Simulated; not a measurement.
## GaSb: band edges, effective masses and transport

Wanted: the gap, valleys, effective masses and constant-relaxation-time transport of GaSb.

Calculated with an electronic-structure code; DFT r2SCAN, scalar-relativistic, plane waves, PAW; PAW set soft_1.

## 1. Starting point

The structure is cubic, space group F-43m (No. 216). Conventional cell: a = 6.096 Å, b = 6.096 Å, c = 6.096 Å, α = 90.00°, β = 90.00°, γ = 90.00°. Sb has 4 Ga at 2.64 Å nearest. Nearest to Ga lie 4 Sb at 2.64 Å. Farther neighbours are not listed.

As a file:

```cif
data_structure
_symmetry_space_group_name_H-M 'P 1'
_symmetry_Int_Tables_number 1
_cell_length_a 4.3105
_cell_length_b 4.3105
_cell_length_c 4.3105
_cell_angle_alpha 60.000
_cell_angle_beta 60.000
_cell_angle_gamma 60.000
_cell_volume 56.63
loop_
_atom_site_label
_atom_site_type_symbol
_atom_site_fract_x
_atom_site_fract_y
_atom_site_fract_z
_atom_site_occupancy
Sb1 Sb 0.00000 0.00000 0.00000 1
Ga2 Ga 0.25000 0.25000 0.25000 1
```

## 2. A first look on a coarse mesh

A cheap first run: it tells metal from semiconductor and sets the mesh and the occupations of what follows.

The input, input.yaml:

```yaml
crystal:
  lattice:
    - [0.0, 3.048, 3.048]
    - [3.048, 0.0, 3.048]
    - [3.048, 3.048, 0.0]
  atoms:
    - { symbol: Sb, position: [0.0, 0.0, 0.0] }
    - { symbol: Ga, position: [0.25, 0.25, 0.25] }
kpoints:
  mp_grid: { grid: [6, 6, 6] }
hamiltonian:
  xc: r2scan
  pseudopotentials: { kind: paw, paw: { folder: soft_1 } }
scf:
  occupations: { method: gaussian, width: 0.1 }
output:
  forces: true
  stress: true
  eigenvalues: true
```

Run with:

```console
$ dft run input.yaml --threads 4 --pin off --max-ram 9216MiB --backend cpu --events-out ev --progress --plain --runs-dir out
```

Numbers of over 12 decimals in the logs are rounded to 6 here.

What it wrote:

```text
Engine: dft, x86_64-unknown-linux-gnu
Pseudopotentials: kind: paw
Pseudopotential: Sb, paw, valence charge 15, recommended cutoff 500 eV (meta_gga), soft_1/Sb.paw
Pseudopotential: Ga, paw, valence charge 13, recommended cutoff 500 eV (meta_gga), soft_1/Ga.paw
Functional definition: r2SCAN
  parameter k0 = 0.174
  parameter k1 = 0.065
  parameter a1 = 4.9479
  exchange = r2scan_x(k0 = k0, k1 = k1, a1 = a1)
  correlation = r2scan_c
Crystal: 2 atoms, lattice volume = 56.634 Å³
Basis set: ecut = 500 eV, 1459 PW (Γ), exchange–correlation on 128×128×128 points (64 copies of the dense FFT grid, shifted against one another)
Bands: 18, of which v1, the nominal top of the filled ones, is band 14 counted from 1 (13 counted from 0)
Symmetry: 24 space group operations
Space group: F-43m (ITA 216), of the structure as read, at distance tolerance 3.8e-5 Å
k-points: 16 of 216 (time reversal used)
Non-local potential: Sb, projectors of the file, l = 0: 2, l = 1: 2, l = 2: 2, l = 3: 1
Non-local potential: Ga, projectors of the file, l = 0: 2, l = 1: 2, l = 2: 3, l = 3: 1
PAW form: soft (Blöchl's): semilocal exchange-correlation on the pseudo side does not see the compensation charge
PAW frozen core: Sb, regenerated for the run's functional (the file was generated under x = pbe(κ = 0.804, μ = 0.219515), c = pbe(β = 0.066725))
PAW frozen core: Ga, regenerated for the run's functional (the file was generated under x = pbe(κ = 0.804, μ = 0.219515), c = pbe(β = 0.066725))
PAW one-centre angular grid: Sb, 590 points (default); XC on 160 Gauss nodes
PAW one-centre angular grid: Ga, 590 points (default); XC on 160 Gauss nodes
Initial density: superposition of atomic densities (chi_scale 0.1, normalization cell, long waves kept (reshape's long-wave potential 0.00 eV rms))
Initial wavefunctions: pseudopotential atomic-orbital guess
Functional: x = r2scan, c = r2scan; τ floored in thin density (d = 2e-4 eV/Å³)
iter 1 solved again at ethr=1.75e-3 eV; its pass at ethr=3.10e-3 eV (dr2=4.89e-1 eV) is discarded
SCF iter   1: F=—  HF=-10289.861608 eV  |F-HF|=—  |Δ(HF+E_count)|=         —  Δρ=3.73e-2  dr2=4.88e-1  dr2_τ=5.14e-3  ethr=1.75e-3  ⟨swp⟩=1.0  Hψ=1966  notcnv=0
preconditioner: auto → none  [insulator: Δε(μ)=0.241 eV  Ē_g=15.632 eV  σ=0.100 eV  W_gap=0.90  n_scr=14 (ndim 8)  ℏωp=20.9 eV  f_vac=0.006  D(μ)=0.04/eV (n_scr^D=0)  ε∞_Penn≈2.8]
SCF iter   2: F=—  HF=-10289.892054 eV  |F-HF|=—  |Δ(HF+E_count)|=   3.04e-2  Δρ=1.73e-2  dr2=8.84e-2  dr2_τ=9.04e-4  ethr=1.74e-3  ⟨swp⟩=2.8  Hψ=465  notcnv=0
SCF iter   3: F=—  HF=-10289.921248 eV  |F-HF|=—  |Δ(HF+E_count)|=   2.92e-2  Δρ=7.45e-3  dr2=2.42e-2  dr2_τ=1.49e-4  ethr=3.16e-4  ⟨swp⟩=2.0  Hψ=504  notcnv=0
SCF iter   4: F=—  HF=-10289.910172 eV  |F-HF|=—  |Δ(HF+E_count)|=   1.11e-2  Δρ=7.38e-4  dr2=1.47e-4  dr2_τ=5.49e-6  ethr=8.66e-5  ⟨swp⟩=2.0  Hψ=528  notcnv=0
SCF iter   5: F=—  HF=-10289.910244 eV  |F-HF|=—  |Δ(HF+E_count)|=   7.25e-5  Δρ=3.48e-4  dr2=2.42e-5  dr2_τ=5.21e-7  ethr=5.25e-7  ⟨swp⟩=2.0  Hψ=509  notcnv=0
SCF iter   6: F=—  HF=-10289.910249 eV  |F-HF|=—  |Δ(HF+E_count)|=   5.28e-6  Δρ=3.84e-5  dr2=5.53e-7  dr2_τ=1.04e-8  ethr=8.64e-8  ⟨swp⟩=2.0  Hψ=512  notcnv=0
SCF iter   7: F=-10289.910249 eV  HF=-10289.910249 eV  |F-HF|=2.15e-8  |Δ(HF+E_count)|=   1.24e-7  Δρ=1.07e-5  dr2=3.44e-8  dr2_τ=6.79e-10  ethr=3.57e-10  ⟨swp⟩=7.0  Hψ=1559  notcnv=0
SCF 1 converged in 7 iterations: F = -10289.910249 eV  dr2 = 3.44e-8
  greatest PAW one-centre occupation: 0.994 electrons in one spin orbital (limit 2), on the Sb atom at site 0 (counted from 0), in its partial waves of l = 2
SCF converged after 7 iterations
Free energy (F): -10289.910249 eV
Harris-Foulkes:  -10289.910249 eV  (|F-HF|=2.15e-8)
Internal energy: -10289.910249 eV  (E = F + TS)
E sigma→0 (E₀):  -10289.910249 eV
Entropy (-TS):   -0.000000 eV (-0.000 meV/atom)
Fermi energy:    8.068976 eV
--- Per-component energies (eV) ---
  E_band       = -272.818039
  E_kinetic    = 274.002620
  E_local      = -3367.556934  (includes V_loc(G=0)·N_el)
  E_nonlocal   = 299.807661
  E_hartree    = 1729.010739
  E_xc         = -147.262277
  E_vxc        = -151.676635  (∫ρ·V_xc dr)
  E_paw        = -6574.845624  (= ΣΔE_a)
  E_vpaw       = -794.040283  (= ΣTr[D̂ρ^β])
  E_aug_tail   = 0.000077  (compensation charges beyond the density's cutoff)
  E_vtau       = 8.622203  (kinetic-family band-sum trace: ∫τ·v_τ [+ j·A + Jᵃ·Aᵃ] dr)
  E_ewald      = -2502.919502
  E_core_change = -0.147008  (= ΣΔE_core)
  E_smearing   = -0.000000  (= −TS)
  E_closure    = 0.000000  (closes the sum)
  Σ components = -10289.910249   (vs F -10289.910249, Δ=0.00e0)
--- Forces (eV/Å), atoms counted from 1 ---
  atom   1  Sb     0.00000000    -0.00000000     0.00000000
  atom   2  Ga     0.00000000    -0.00000000    -0.00000000
  max |Σ_I F_I| component: 2.31e-16 eV/Å
--- Stress (GPa, compression-positive) ---
        0.994704       0.000000      -0.000000
       -0.000000       0.994704       0.000000
       -0.000000       0.000000       0.994704
  P = ⅓ Tr σ = 0.9947 GPa (9.947 kbar)
--- Band table (eV; the first three rows and the last of 16) ---
  k-point 0: bands = [... 10 lower, -4.2211, 7.7828, 7.7828, 7.7828, 8.3364, 10.7715, 10.7715, 10.7715]
  k-point 1: bands = [... 10 lower, -3.9191, 5.0858, 7.3551, 7.3551, 9.1387, 11.3497, 11.3497, 12.1441]
  k-point 2: bands = [... 10 lower, -3.1113, 2.4381, 6.7755, 6.7755, 8.7017, 11.8313, 11.8313, 14.7374]
  k-point 15: bands = [... 10 lower, -1.5339, 0.8101, 4.4285, 4.6091, 10.6379, 10.9045, 14.3352, 14.3974]
```

It took 3.3 s on 4 threads of AMD EPYC (Zen 3), shared host; peak memory 0.49 GiB.

This step gave:

```yaml
free_energy: -10289.9102 eV
pressure: 0.9947 GPa
energy_per_atom: -5144.9551 eV
volume_per_atom: 28.32 Å³/atom
vbm_k: 0, 0, 0
cbm_k: 0, 0, 0
gap_on_the_ground_state_mesh: 0.5537 eV
direct_gap_on_the_ground_state_mesh: 0.5537 eV
```

The cell starts near rest (1.0 GPa), and the mesh shows a gap of 0.55 eV.

## 3. Relaxing the structure

Band edges move by tens of meV for each per cent of volume, so cell and ions are relaxed before anything is read from the bands.

input.yaml, the sections that differ from step 2:

```yaml
kpoints:
  mp_grid: { grid: [8, 8, 8] }
scf:
  occupations: { method: gaussian, width: 0.02 }
relax:
  adjacent_minimum: "off"
  f_tol: 0.005
  max_steps: 80
  cell: { stress_tol: 0.05 }
# crystal, hamiltonian, output: as in step 2
```

What it wrote:

```text
[...]
Crystal: 2 atoms, lattice volume = 56.634 Å³
Basis set: ecut = 500 eV, 1459 PW (Γ), exchange–correlation on 128×128×128 points (64 copies of the dense FFT grid, shifted against one another)
Bands: 18, of which v1, the nominal top of the filled ones, is band 14 counted from 1 (13 counted from 0)
Symmetry: 24 space group operations
[...]
k-points: 29 of 512 (time reversal used)
[...]
SCF iter   7: F=-10289.931516 eV  HF=-10289.931516 eV  |F-HF|=2.05e-8  |Δ(HF+E_count)|=   9.95e-8  Δρ=1.04e-5  dr2=3.19e-8  dr2_τ=6.70e-10  ethr=3.57e-10  ⟨swp⟩=7.0  Hψ=2814  notcnv=0
SCF 1 converged in 7 iterations: F = -10289.931516 eV  dr2 = 3.19e-8
[...]
relax step   1: F+E_penalty+E_count = -10289.93151623 eV  Δ(F+E_penalty+E_count) = +0.000e0 eV  max|allowed force component| = 8.760e-17 eV/Å  Δτ_max = 0.0000 Å  P = +1.000 GPa  Ω = 56.634 Å³  (7 SCF iters, dr2 threshold 1.00e-7 eV, accepted)
Crystal: 2 atoms, lattice volume = 58.056 Å³
[...]
SCF iter   6: F=-10289.933906 eV  HF=-10289.933906 eV  |F-HF|=1.54e-8  |Δ(HF+E_count)|=   3.68e-8  Δρ=1.06e-5  dr2=6.36e-8  dr2_τ=2.43e-10  ethr=7.14e-10  ⟨swp⟩=5.9  Hψ=2410  notcnv=0
SCF 2 converged in 6 iterations: F = -10289.933906 eV  dr2 = 6.36e-8
relax step   2: F+E_penalty+E_count = -10289.93390573 eV  Δ(F+E_penalty+E_count) = -2.390e-3 eV  max|allowed force component| = 2.414e-17 eV/Å  Δτ_max = 0.0000 Å  P = -0.364 GPa  Ω = 58.056 Å³  energy of the carried Pulay correction = -2.901e-4 eV  (6 SCF iters, dr2 threshold 2.00e-7 eV, accepted)
Crystal: 2 atoms, lattice volume = 57.669 Å³
[...]
SCF iter   4: F=-10289.934441 eV  HF=-10289.934441 eV  |F-HF|=7.47e-8  |Δ(HF+E_count)|=   9.72e-7  Δρ=2.07e-5  dr2=1.89e-7  dr2_τ=6.60e-9  ethr=7.14e-10  ⟨swp⟩=3.9  Hψ=2454  notcnv=0
SCF 3 converged in 4 iterations: F = -10289.934441 eV  dr2 = 1.89e-7
relax step   3: F+E_penalty+E_count = -10289.93444135 eV  Δ(F+E_penalty+E_count) = -5.356e-4 eV  max|allowed force component| = 3.354e-17 eV/Å  Δτ_max = 0.0000 Å  P = -0.012 GPa  Ω = 57.669 Å³  energy of the carried Pulay correction = -2.119e-4 eV  (4 SCF iters, dr2 threshold 2.00e-7 eV, accepted)
[...]
SCF iter   6: F=-10289.934663 eV  HF=-10289.934663 eV  |F-HF|=2.18e-11  |Δ(HF+E_count)|=  3.27e-11  Δρ=1.49e-7  dr2=2.02e-12  dr2_τ=2.15e-12  ethr=1.00e-12  ⟨swp⟩=6.1  Hψ=2364  notcnv=0
SCF 4 converged in 6 iterations: F = -10289.934663 eV  dr2 = 2.02e-12
relax step   4: F+E_penalty+E_count = -10289.93466309 eV  Δ(F+E_penalty+E_count) = -2.217e-4 eV  max|allowed force component| = 4.424e-17 eV/Å  Δτ_max = 0.0000 Å  P = -0.009 GPa  Ω = 57.669 Å³  stress off target by 9.07e-3 GPa  SCF on the basis re-selected at this cell (its energy is not comparable with the rows above)  (6 SCF iters)
basis re-selected at this cell: Δ(F+E_penalty+E_count) = -2.217e-4 eV, ΔP = +0.003 GPa vs the last step (what re-selecting the basis moved, of the pressure what is left beyond the Pulay correction that the steps carried, after the strain that the cell walked since its last selection, with what the two solves' SCF thresholds leave and, on support functions, any second-order correction that the steps lacked; it is no m [...]
SCF converged after 6 iterations
Free energy (F): -10289.934663 eV
[...]
Internal energy: -10289.934663 eV  (E = F + TS)
E sigma→0 (E₀):  -10289.934663 eV
Fermi energy:    7.746487 eV
[...]
--- Stress (GPa, compression-positive) ---
       -0.009070       0.000000       0.000000
        0.000000      -0.009070       0.000000
        0.000000       0.000000      -0.009070
  P = ⅓ Tr σ = -0.0091 GPa (-0.091 kbar)
--- Band table (eV; the first three rows and the last of 29) ---
  k-point 0: bands = [... 10 lower, -4.3352, 7.5382, 7.5382, 7.5382, 7.9538, 10.5351, 10.5351, 10.5351]
  k-point 1: bands = [... 10 lower, -4.1675, 5.5797, 7.2778, 7.2778, 8.8500, 10.8951, 10.8951, 11.2657]
  k-point 2: bands = [... 10 lower, -3.6903, 3.4604, 6.8121, 6.8121, 8.6275, 11.4416, 11.4416, 13.1637]
  k-point 28: bands = [... 10 lower, -1.7160, 0.6865, 4.0989, 4.3271, 11.5389, 12.1676, 12.3478, 12.6567]
--- Relaxed structure (3 steps of the walk, 3 accepted, 1 SCFs on fresh bases) ---
  F+E_penalty+E_count = -10289.93466309 eV   max|allowed force component| = 4.424e-17 eV/Å   (the final SCF, on the basis selected at the relaxed cell)
  cell:  # Å, volume = 57.6692 Å³
    - [0, 3.066466, 3.066466]
    - [3.066466, 0, 3.066466]
    - [3.066466, 3.066466, 0]
  atoms:
    - { symbol: Sb, position: [0, 0, 0] }
    - { symbol: Ga, position: [0.250000, 0.250000, 0.250000] }
```

The job ended after 16 s (4 threads; peak memory 0.54 GiB).

The steps of the relaxation:

| step | energy less that of the first step (eV) | largest force component (eV/Å) | pressure (GPa) | volume (Å³) |
| --- | --- | --- | --- | --- |
| 1 | 0.0000 | 0.0000 | 1.00 | 56.63 |
| 2 | -0.0024 | 0.0000 | -0.36 | 58.06 |
| 3 | -0.0029 | 0.0000 | -0.01 | 57.67 |
| 4* | -0.0031 | 0.0000 | -0.01 | 57.67 |

Relaxation steps marked * repeat the geometry before them on a plane-wave basis chosen anew for their cell, so energy and pressure can jump there.

Forces are held to the 24 operations that the run works with; a distortion that breaks them can't arise in this run.

| conventional cell, symmetrised | before | after | change |
| --- | --- | --- | --- |
| a (Å) | 6.096 | 6.133 | +0.6 % |
| b (Å) | 6.096 | 6.133 | +0.6 % |
| c (Å) | 6.096 | 6.133 | +0.6 % |
| volume (Å³/atom) | 28.32 | 28.83 | +1.8 % |

The relaxed structure:

```xyz
2
Lattice="0.0000 3.0665 3.0665 3.0665 0.0000 3.0665 3.0665 3.0665 0.0000" Properties=species:S:1:pos:R:3 pbc="T T T"
Sb    0.0000    0.0000    0.0000
Ga    1.5332    1.5332    1.5332
```

Numbers from this step:

| Property | Result |
| --- | --- |
| free energy | -10289.9347 eV |
| pressure | -0.009070 GPa |
| energy per atom | -5144.9673 eV |
| volume per atom | 28.83 Å³/atom |
| gap on the ground-state mesh | 0.4156 eV |
| direct gap on the ground-state mesh | 0.4156 eV |

The relaxation ends with a pressure of -0.01 GPa.

## 4. Tighter thresholds

The runs that follow take small differences, which need a base closer to rest than an ordinary relaxation gives.

input.yaml, the sections that differ from step 3:

```yaml
crystal:
  lattice:
    - [0.0, 3.0664656361, 3.0664656361]
    - [3.0664656361, 0.0, 3.0664656361]
    - [3.0664656361, 3.0664656361, 0.0]
  atoms:
    - { symbol: Sb, position: [0.0, 0.0, 0.0] }
    - { symbol: Ga, position: [0.25, 0.25, 0.25] }
scf:
  occupations: { method: fixed }
relax:
  adjacent_minimum: "off"
  f_tol: 0.001
  max_steps: 60
  cell: { stress_tol: 0.01 }
# kpoints, hamiltonian, output: as in step 3
```

What it wrote:

```text
[...]
Crystal: 2 atoms, lattice volume = 57.669 Å³
Basis set: ecut = 500 eV, 1459 PW (Γ), exchange–correlation on 128×128×128 points (64 copies of the dense FFT grid, shifted against one another)
Bands: 18, of which v1, the nominal top of the filled ones, is band 14 counted from 1 (13 counted from 0)
Symmetry: 24 space group operations
[...]
k-point 28: bands = [... 10 lower, -1.7160, 0.6865, 4.0989, 4.3271, 11.5389, 12.1676, 12.3478, 12.6567]
--- Relaxed structure (1 steps of the walk, 1 accepted, 1 SCFs on fresh bases) ---
[...]
cell:  # Å, volume = 57.6692 Å³
    - [0.0, 3.0664656361, 3.0664656361]
    - [3.0664656361, 0.0, 3.0664656361]
    - [3.0664656361, 3.0664656361, 0.0]
  atoms:
    - { symbol: Sb, position: [0.0, 0.0, 0.0] }
    - { symbol: Ga, position: [0.25, 0.25, 0.25] }
[key lines of the parts left out:]
SCF converged after 6 iterations
Free energy (F): -10289.934663 eV
Fermi energy:    7.538163 eV
P = ⅓ Tr σ = -0.0091 GPa (-0.091 kbar)
```

The job ended after 9.8 s (4 threads; peak memory 0.54 GiB; 31 s of CPU time).

Little changed from the start: no atom moved by 0.005 Å and no cell edge by 0.1 %.

This step gave:

* pressure: -0.009069 GPa

## 5. Bands over the whole zone

Transport needs the bands over the whole zone. They are solved at fixed density on 16×16×16 points, with empty bands.

input.yaml, the sections that differ from step 4:

```yaml
kpoints:
  mp_grid: { grid: [8, 8, 8] }
  band_path:
    path:
      - [[0.0, 0.0, 0.0], [-0.5, -0.5, 0.0], [-0.375, -0.375, 0.25]]
      - [[-0.375, 0.0, 0.375], [0.0, 0.0, 0.0], [0.0, 0.0, 0.5], [-0.5, -0.25, 0.25], [-0.5, -0.5, 0.0]]
    npoints: 8
scf:
  occupations: { method: gaussian, width: 0.01 }
  n_extra_bands: 8
output:
  eigenvalues: true
  boltztrap: { nscf_kmesh: [16, 16, 16] }
checkpoint:
  read: start.run
  write: ck
  compress: false
  write_wavefunctions: false
  write_every: 100000
# crystal, hamiltonian: as in step 4
# relax: removed
```

What it wrote:

```text
[...]
Crystal: 2 atoms, lattice volume = 57.669 Å³
Basis set: ecut = 500 eV, 1459 PW (Γ), exchange–correlation on 128×128×128 points (64 copies of the dense FFT grid, shifted against one another)
Bands: 22, of which v1, the nominal top of the filled ones, is band 14 counted from 1 (13 counted from 0)
Symmetry: 24 space group operations
[...]
k-points: 29 of 512 (time reversal used)
[...]
Stability of the state it starts from, as read at its close in the unpolarized treatment: not read negative (Ritz values of 1 − χ₀K, real part plus size of imaginary part, from 0.87 to 1.4, by its mixing steps under the symmetry group of the SCF that read it)
[...]
SCF iter   3: F=-10289.934663 eV  HF=-10289.934663 eV  |F-HF|=7.28e-11  |Δ(HF+E_count)|=  7.64e-11  Δρ=4.86e-7  dr2=8.31e-11  dr2_τ=5.66e-12  ethr=1.00e-12  ⟨swp⟩=1.0  Hψ=1533  notcnv=0
SCF 1 converged in 3 iterations: F = -10289.934663 eV  dr2 = 8.31e-11
[...]
NSCF: frozen V_eff on 50 k-points
[...]
SCF converged after 3 iterations
Free energy (F): -10289.934663 eV
[...]
Internal energy: -10289.934663 eV  (E = F + TS)
E sigma→0 (E₀):  -10289.934663 eV
Fermi energy:    7.746091 eV
[...]
--- Band table (eV; the first three rows and the last of 29) ---
  k-point 0: bands = [... 10 lower, -4.3352, 7.5382, 7.5382, 7.5382, 7.9538, 10.5351, 10.5351, 10.5351, ... 4 higher]
  k-point 1: bands = [... 10 lower, -4.1675, 5.5797, 7.2778, 7.2778, 8.8500, 10.8951, 10.8951, 11.2657, ... 4 higher]
  k-point 2: bands = [... 10 lower, -3.6903, 3.4604, 6.8121, 6.8121, 8.6275, 11.4416, 11.4416, 13.1637, ... 4 higher]
  k-point 28: bands = [... 10 lower, -1.7160, 0.6865, 4.0989, 4.3271, 11.5389, 12.1676, 12.3478, 12.6567, ... 4 higher]
```

Run time: 16 s. Hardware: 4 threads; peak memory 0.52 GiB.

The electronic bands at the labelled points (eV, zero at the Fermi level of the run; v1 is the highest filled band, c1 the lowest empty one):

| point | v3 | v2 | v1 | c1 | c2 | c3 | c4 |
| --- | --- | --- | --- | --- | --- | --- | --- |
| Γ | -0.21 | -0.21 | -0.21 | 0.21 | 2.79 | 2.79 | 2.79 |
| halfway | -4.30 | -1.93 | -1.93 | 1.27 | 2.83 | 5.66 | 5.66 |
| X | -7.20 | -2.87 | -2.87 | 0.93 | 1.30 | 9.05 | 9.05 |
| halfway | -7.16 | -3.33 | -2.77 | 1.18 | 2.06 | 8.15 | 8.33 |
| U | -7.01 | -3.91 | -2.48 | 1.45 | 4.00 | 6.88 | 7.04 |
| jump to K | -7.01 | -3.91 | -2.48 | 1.45 | 4.00 | 6.88 | 7.04 |
| halfway | -4.73 | -2.64 | -0.94 | 2.01 | 3.85 | 4.08 | 5.00 |
| Γ | -0.21 | -0.21 | -0.21 | 0.21 | 2.79 | 2.79 | 2.79 |
| halfway | -4.29 | -0.93 | -0.93 | 0.88 | 3.70 | 3.70 | 5.42 |
| L | -6.74 | -1.41 | -1.41 | 0.48 | 3.83 | 3.83 | 6.73 |
| halfway | -6.71 | -3.37 | -2.16 | 2.38 | 3.53 | 5.55 | 6.67 |
| W | -7.06 | -3.65 | -3.42 | 3.79 | 4.42 | 4.60 | 4.91 |
| halfway | -7.13 | -3.30 | -3.17 | 1.97 | 2.27 | 7.21 | 7.29 |
| X | -7.20 | -2.87 | -2.87 | 0.93 | 1.30 | 9.05 | 9.05 |

The electronic bands as a text plot (rows in eV, shown from -7.2 to 2.8 only):

```
    2.6 |++++           +             ++              ++
    2.2 |       ++     +    +++++                            +
    1.7 |  +++    +        +     ++                  +        ++
    1.3 |     ++   ++++++++        ++               +          ++
    0.9 | +     +++++++              +  +++++++   ++            +
    0.5 |                                      +++
    0.1 |+                            ++
   -0.3 |**                        ********
   -0.7 |  **                   ***        **
   -1.2 | *                   **   ***  *    ***
   -1.6 |    *              **                  *****
   -2.0 |  ** **           *     **      **          **
   -2.4 |       **       **        **               *  *
   -2.8 |         *******       *                    *  *      **
   -3.2 |    *         *      **           *          *  ******
   -3.7 |               **  **   **                    ******
   -4.1 |                 **
   -4.5 |     **                            *
   -4.9 |                       *
   -5.3 |       **                           **
   -5.7 |                     **
   -6.2 |         *         **                 *
   -6.6 |                  *                    ********
   -7.0 |          ********                             *********
         Γ           X  U|K            Γ         L        W     X
```

The path shows a direct gap of 0.42 eV (valence top at Γ, conduction bottom at Γ).

[end of part 1 of 2]

[Launcher and loader lines and one remark on files are left out of these logs.]

[Logs are printed without paths, hosts, clocks, repeated set-up lines and the standing remarks that a program may print on its own settings, such as how far it seeks lower states.]

[Hosts, paths, dates, database ids (printed as entryN), source tags and the programs' standing remarks are cut or masked in the printed files.]
